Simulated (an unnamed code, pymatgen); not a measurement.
**Indexing a powder pattern**

The list is the powder pattern of one crystalline phase, taken with Cu Kα1 X-rays, λ = 1.54056 Å. Its formula is RbZnCl3. Its calculated density is 3.40 g/cm³.

The pattern is calculated, not measured: kinematic powder X-ray diffraction, neutral independent atoms without anomalous dispersion, Lorentz-polarisation factor of an unpolarised beam without monochromator (pymatgen; no thermal factor). Listed are lines of intensity 1 or more between 5° and 80°.

| 2θ (°) | d (Å) | I |
| --- | --- | --- |
| 17.698 | 5.0073 | 4.4 |
| 25.131 | 3.5407 | 100.0 |
| 30.906 | 2.8909 | 41.3 |
| 35.837 | 2.5036 | 94.0 |
| 40.239 | 2.2393 | 1.6 |
| 44.273 | 2.0442 | 45.0 |
| 51.584 | 1.7703 | 61.1 |
| 58.217 | 1.5834 | 19.9 |
| 61.355 | 1.5097 | 13.9 |
| 64.402 | 1.4455 | 20.1 |
| 70.282 | 1.3382 | 22.4 |
| 75.952 | 1.2518 | 9.2 |

Q: What are the crystal system, the lattice parameters and the possible space groups?

Take 1/d² = (2 sin θ/λ)² for each line. The values are whole multiples N of one number, 0.039884 Å⁻², so the metric is cubic with N = h² + k² + l².

```
2θ (°)  1/d² (Å⁻²)   N  hkl  a = d√N (Å)
17.698     0.03988   1  100       5.0073
25.131     0.07977   2  110       5.0072
30.906     0.11965   3  111       5.0072
35.837     0.15953   4  200       5.0073
40.239     0.19942   5  210       5.0073
44.273     0.23931   6  211       5.0072
51.584     0.31907   8  220       5.0072
58.217     0.39885  10  310       5.0072
61.355     0.43873  11  311       5.0073
64.402     0.47861  12  222       5.0073
70.282     0.55838  14  321       5.0072
75.952     0.63815  16  400       5.0073
```

Cell: a = 5.0073 Å; volume 125.5 Å³.

In the true structure no condition holds for general hkl: the lattice is primitive. The space group sets no further condition on zones or rows. Absences alone leave P23, Pm-3, P432, P-43m and Pm-3m; intensities must choose among them.

Z = ρV/(1.6605 M) = 3.40 × 125.5/(1.6605 × 257.24) = 1.00, so Z = 1.

Structure used (RbZnCl₃, Pm-3m (no. 221)):

```
site  atom    x    y    z
  1a    Rb    0    0    0
  1b    Zn  1/2  1/2  1/2
  3c    Cl  1/2    0  1/2
```

A made-up structure: cell and coordinates come from a PBE relaxation of a made-up starting structure.

Run times and hardware (RbZnCl3), all on 4 threads of Arm Neoverse V1, shared host:

| program | run | level | atoms | k-mesh | cutoff | wall time |
| --- | --- | --- | --- | --- | --- | --- |
| pymatgen | X-ray powder pattern | – | – | – | – | 1.9 s |
| unnamed code | cell relaxation | PBE | 5 | 5×5×5 | 420 eV | 2.9 s |

[Logs are printed without paths, hosts, clocks, repeated set-up lines and the standing remarks that a program may print on its own settings, such as how far it seeks lower states.]

[A formula made up here can match a known compound.]
